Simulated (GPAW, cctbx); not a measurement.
## Bonding in CuPd as X-rays see it

Question: by how much does bonding change the X-ray structure factors of CuPd, how firmly does DFT give the change, and what does a routine refinement make of it?

The structure was built from the caesium chloride structure type, with a starting volume within about 10 % of a database entry's, and then relaxed; it need not be the stable form. All numbers below are calculated.

## Step 1: Find the equilibrium geometry

The density hangs on the geometry, so cell and atoms are relaxed first, with the symmetry held. The cutoff is set higher than for the density because stress converges slowly with plane waves.

Settings: GPAW 26.7.0, PBE, 570 eV, 7×7×7 k-points, Fermi–Dirac width 0.1 eV, BFGS to 0.03 eV/Å.

```text
cell
1.0
     2.897803153    0.000000000    0.000000000
     0.000000000    2.897803153    0.000000000
     0.000000000    0.000000000    2.897803153
Cu Pd
1 1
Direct
0.000000000 0.000000000 0.000000000
0.500000000 0.500000000 0.500000000
```

```console
$ OMP_NUM_THREADS=1 mpirun -n 4 gpaw python run.py > gpaw.log
```

```text
BFGS:    0       -7.580928        1.949366
BFGS:    1       -7.712459        1.205087
BFGS:    2       -7.804511        0.187140
BFGS:    3       -7.807173        0.021579
cell  3.0179 3.0179 3.0179  90.00 90.00 90.00
volume 27.487 A^3, largest force 0.000 eV/A, largest stress 0.25 GPa
```

The cell moved far, while the k-mesh and basis were chosen for the start, so the final shape may be somewhat biased.

After 3 steps the volume has changed by +13.0 % and the energy by -0.226 eV; the largest stress left is 0.25 GPa. It took 11 s on 4 cores of Arm Neoverse V2 (shared host), peak memory 0.7 GiB.

Relaxed structure: Pm-3m (no. 221), a = 3.0179 Å, b = 3.0179 Å, c = 3.0179 Å, α = 90.00°, β = 90.00°, γ = 90.00°.

| atom | mult. | x | y | z |
| --- | --- | --- | --- | --- |
| Pd1 | 1 | 1/2 | 1/2 | 1/2 |
| Cu1 | 1 | 0 | 0 | 0 |

## Step 2: The all-electron density

X-rays see the whole electron density, so the PAW density is rebuilt with its core regions. Subtracting spherical free atoms from the same code cancels the cores and leaves the deformation density Δρ, the part due to bonding.

Settings: PBE, 450 eV, 8×8×8 k-points, Fermi–Dirac width 0.1 eV; primitive cell of 2 atoms.

```console
$ OMP_NUM_THREADS=1 mpirun -n 4 gpaw python run.py > gpaw.log
```

```text
|iter:   1|       0s |   -9.724593 | +0.10 |       |
|iter:   2|       1s |   -9.102780 | -2.07 | -0.94 |
|iter:   3|       1s |   -7.944762 | -1.05 | -1.01 |
...
|iter:   8|       2s |   -7.736496c| -6.34 | -3.77 |
|iter:   9|       2s |   -7.736490c| -7.22 | -4.07c|
|iter:  10|       2s |   -7.736490c| -7.96c| -5.13c|
```

```text
grid (30, 30, 30)  electrons 75.000  moved by bonding 0.625 e
deformation density beyond 0.5 A of the nuclei: max 0.045, min -0.182 e/A^3
atom        x       y       z   Voronoi charge  moment
Pd1    0.5000  0.5000  0.5000      0.148       0.00
Cu2    0.0000  0.0000  0.0000     -0.148       0.00
mean inner potential of superposed free atoms 23.571 V
total magnetic moment 0.000 muB
```

Deformation density in a plane through the shortest contact of the Pd atom at the origin, in 0.01 e/Å³ (clipped at ±99); x from -1.6 to 4.2 Å, y from 2.4 down to -2.4 Å:

```text
  . -17  -6   4   1 -15   .   . -10   3   3  -9   .   .   . -13
-11 -13  -2   4   2  -6 -19  -3  -3   3   4  -5 -16 -12 -14  -8
 -8  -3   3   4   4   2  -1  -1   2   3   4   2  -4  -8  -6   1
  3   4   4   3   3   4   4   3   3   3   3   4   4   4   4   4
  4   4   1  -7 -10  -7   0   4   4   2  -1  -3   0   3   4   3
  3   4  -6 -15   . -16  -9   2   3  -2  -2   . -10   0   4   0
  3   4  -9   .   .   . -13   1   4  -6   .   .   .  -2   4  -2
  3   4  -6 -17   . -13  -9   2   4  -2 -14   .  -4   0   4   0
  3   4   1  -6 -10  -8  -1   4   4   3  -1  -3   0   2   4   3
  3   3   4   4   3   3   4   4   3   4   4   3   3   3   3   4
  2   0  -1   2   4   5   4  -1  -7  -7  -2   3   4   3   1  -1
 -1  -3 -19  -9   1   4   1 -11 -14 -15 -14  -2   4   2  -4  -5
 -6   .   .   .  -2   4  -2 -17   .   . -17  -5   4   1 -15   .
```

Atoms in or within 0.15 Å of the plane: Pd (0.0, 0.0), Cu (2.6, 0.0) Å. Dots mark points within about 0.45 Å of a nucleus; large values next to them are atomic features.

Cu gains most (-0.15 e) and Pd loses most (+0.15 e), which isn't the order of electronegativity: valence and coordination count too, and Voronoi cells cut space at the midplane whatever the atoms' sizes. Along the shortest contact from the Pd atom at the map's origin, Pd–Cu at 2.61 Å, Δρ is +0.04 e/Å³ at the midpoint: little piles up between the atoms, as is usual in a metallic crystal, which this run finds. At the midpoints of other shortest contacts it is +0.04 (Pd–Pd, 3.02 Å) and +0.04 (Cu–Cu, 3.02 Å) e/Å³. Point values carry grid noise of about 0.01 e/Å³. The run needed 10 iterations, 5.2 s.

## Step 3: Structure factors

The Fourier components of Δρ, added to those of the free atoms, give the static X-ray structure factors; the Mott–Bethe relation turns them into the Fourier components V of the potential that fast electrons feel.

```text
static structure factors of the conventional cell: F in electrons, V (Mott-Bethe) in volts
   h  k  l      d  |F| table  |F| free   |F| DFT   change   |V| free  |V| DFT  change %
   0  1  0  3.0179    14.602    14.625    14.484   -0.141     3.607    3.821      5.9
   0  1  1  2.1340    57.467    57.272    56.885   -0.387    13.462   13.756      2.2
   1  1  1  1.7424    11.874    12.017    12.027    0.009     2.522    2.518     -0.2
   0  2  0  1.5090    48.734    48.640    48.545   -0.095    10.009   10.045      0.4
   0  2  1  1.3496    10.738    10.837    10.909    0.072     1.872    1.850     -1.2
   1  2  1  1.2321    43.064    43.073    43.111    0.038     8.082    8.072     -0.1
   0  2  2  1.0670    39.058    39.119    39.180    0.062     6.812    6.800     -0.2
   1  2  2  1.0060     9.896     9.958    10.009    0.051     1.188    1.180     -0.7
   0  3  0  1.0060     9.896     9.958     9.996    0.039     1.188    1.182     -0.6
   0  3  1  0.9543    36.080    36.150    36.201    0.051     5.900    5.893     -0.1
   1  3  1  0.9099     9.749     9.782     9.809    0.028     0.997    0.993     -0.4
```

The largest X-ray change is -0.39 e on 011, 0.7 % of |F|. For electrons V goes as (Z − F)/g², so a change of F counts against Z − F, which is small at low angle and wherever the atoms' terms cancel: |V| of 010 moves by +5.9 % (3.61 to 3.82 V) against -1.0 % in |F|. The last three rows change by 0.05 e or less, against 0.39 e at the top: the effect is concentrated at low angle. The tabulated Hartree–Fock atoms differ from the free DFT atoms by up to 0.20 e, so the choice of reference atom matters too.

## Step 4: Which functional?

The same geometry is run with other functionals, to see whether the bonding signal is larger than the spread between approximations. Free atoms are LDA for LDA and PBE otherwise; meta-GGAs and hybrids keep PBE cores. Any other changed setting is in the row's label.

```
                run  ΔF 011 (e)  ΔF 010 (e)  ΔF 020 (e)  q(Cu) (e)  moved (e)   time
                PBE      -0.387      -0.141      -0.095     -0.148      0.625  5.2 s
                LDA      -0.394      -0.142      -0.109     -0.147      0.628  5.3 s
             revPBE      -0.378      -0.137      -0.087     -0.144      0.612  5.2 s
             r2SCAN      -0.338      -0.133      -0.069     -0.130      0.563    9 s
         PBE 300 eV      -0.397      -0.143      -0.093     -0.148      0.668  4.6 s
         PBE 650 eV      -0.386      -0.141      -0.094     -0.148      0.627  7.1 s
          PBE 3×3×3      -0.410      -0.127      -0.084     -0.137      0.661  3.9 s
PBE 1×1×1 (unsound)      -0.251      -0.030      +0.148     +0.001      0.458  3.5 s
```

At the base's settings ΔF(011) spans -0.394 to -0.338 e, a spread of 14 % of the PBE value; over the three listed reflections the spread is at most 42 %, so the sign holds and the size hangs on the functional. The run marked unsound (k-mesh far too coarse) misses ΔF(011) by 0.136 e. Times are from shared hosts.

## Step 5: Refining ordinary atoms against data with bonding

Routine crystallography fits spherical atoms. To see the bias, intensities are simulated from tabulated atoms plus the DFT change ΔF, so that bonding alone can misfit (924 reflections of the full sphere, merged to the counts below, to 0.5 Å, 1.5 % proportional noise plus counting noise, assumed isotropic U as listed, Δρ smeared by the mean U) and refined with cctbx over different ranges.

```csv
range,data,R1,GooF,U Pd1 (true 0.0059),U Cu1 (true 0.007),largest shift (Å),"Δρ max, min (e/Å³)"
all data,41,0.0029,1.20,0.0059,0.0071,0.0000,"0.13, -0.26"
"low resolution, d > 0.84",12,0.0022,1.14,0.0056,0.0068,0.0000,"0.05, -0.10"
"high order, d < 0.75",26,0.0028,1.15,0.0060,0.0071,0.0000,"0.13, -0.13"
"occupancies free, d > 0.7",19,0.0032,1.45,0.0059,0.0070,0.0000,"0.09, -0.20"
```

With all data GooF is 1.20, so at this noise the bonding hardly shows; the top residual peak, near noise level, lies 1.35 Å from Pd and 1.40 Å from Cu, between them. No U is off by more than 3 s.u. at low resolution. Symmetry fixes every coordinate, so the shifts are zero by construction. With Pd1 held at 1 and the scale free, the other occupancies refine to Cu1 0.999(0.002), within three s.u. of full.

## Step 6: Answer

Bonding moves 0.62 e in the primitive cell of CuPd and changes the structure factors of the conventional cell in the table above by at most 0.39 e (011, 0.7 %), and among reflections above 2 % of the strongest by up to 1.0 % (010). The shortest bond, Pd–Cu, has Δρ = +0.04 e/Å³ at its midpoint, with no localised bond charge. At the base's settings ΔF(011) spans -0.394 to -0.338 e, a spread of 14 % of the PBE value; over the three listed reflections the spread is at most 42 %, so the sign holds and the size hangs on the functional. With all data GooF is 1.20, so at this noise the bonding hardly shows. Limits: static density, frozen cores, no spin–orbit coupling.

[Outputs are excerpts: Python notices, other lines and further rows are left out; steps that failed or that the build refused (PBEsol, TPSS) are not shown.]

[Logs are printed without paths, hosts, clocks, repeated set-up lines and the standing remarks that a program may print on its own settings, such as how far it seeks lower states.]
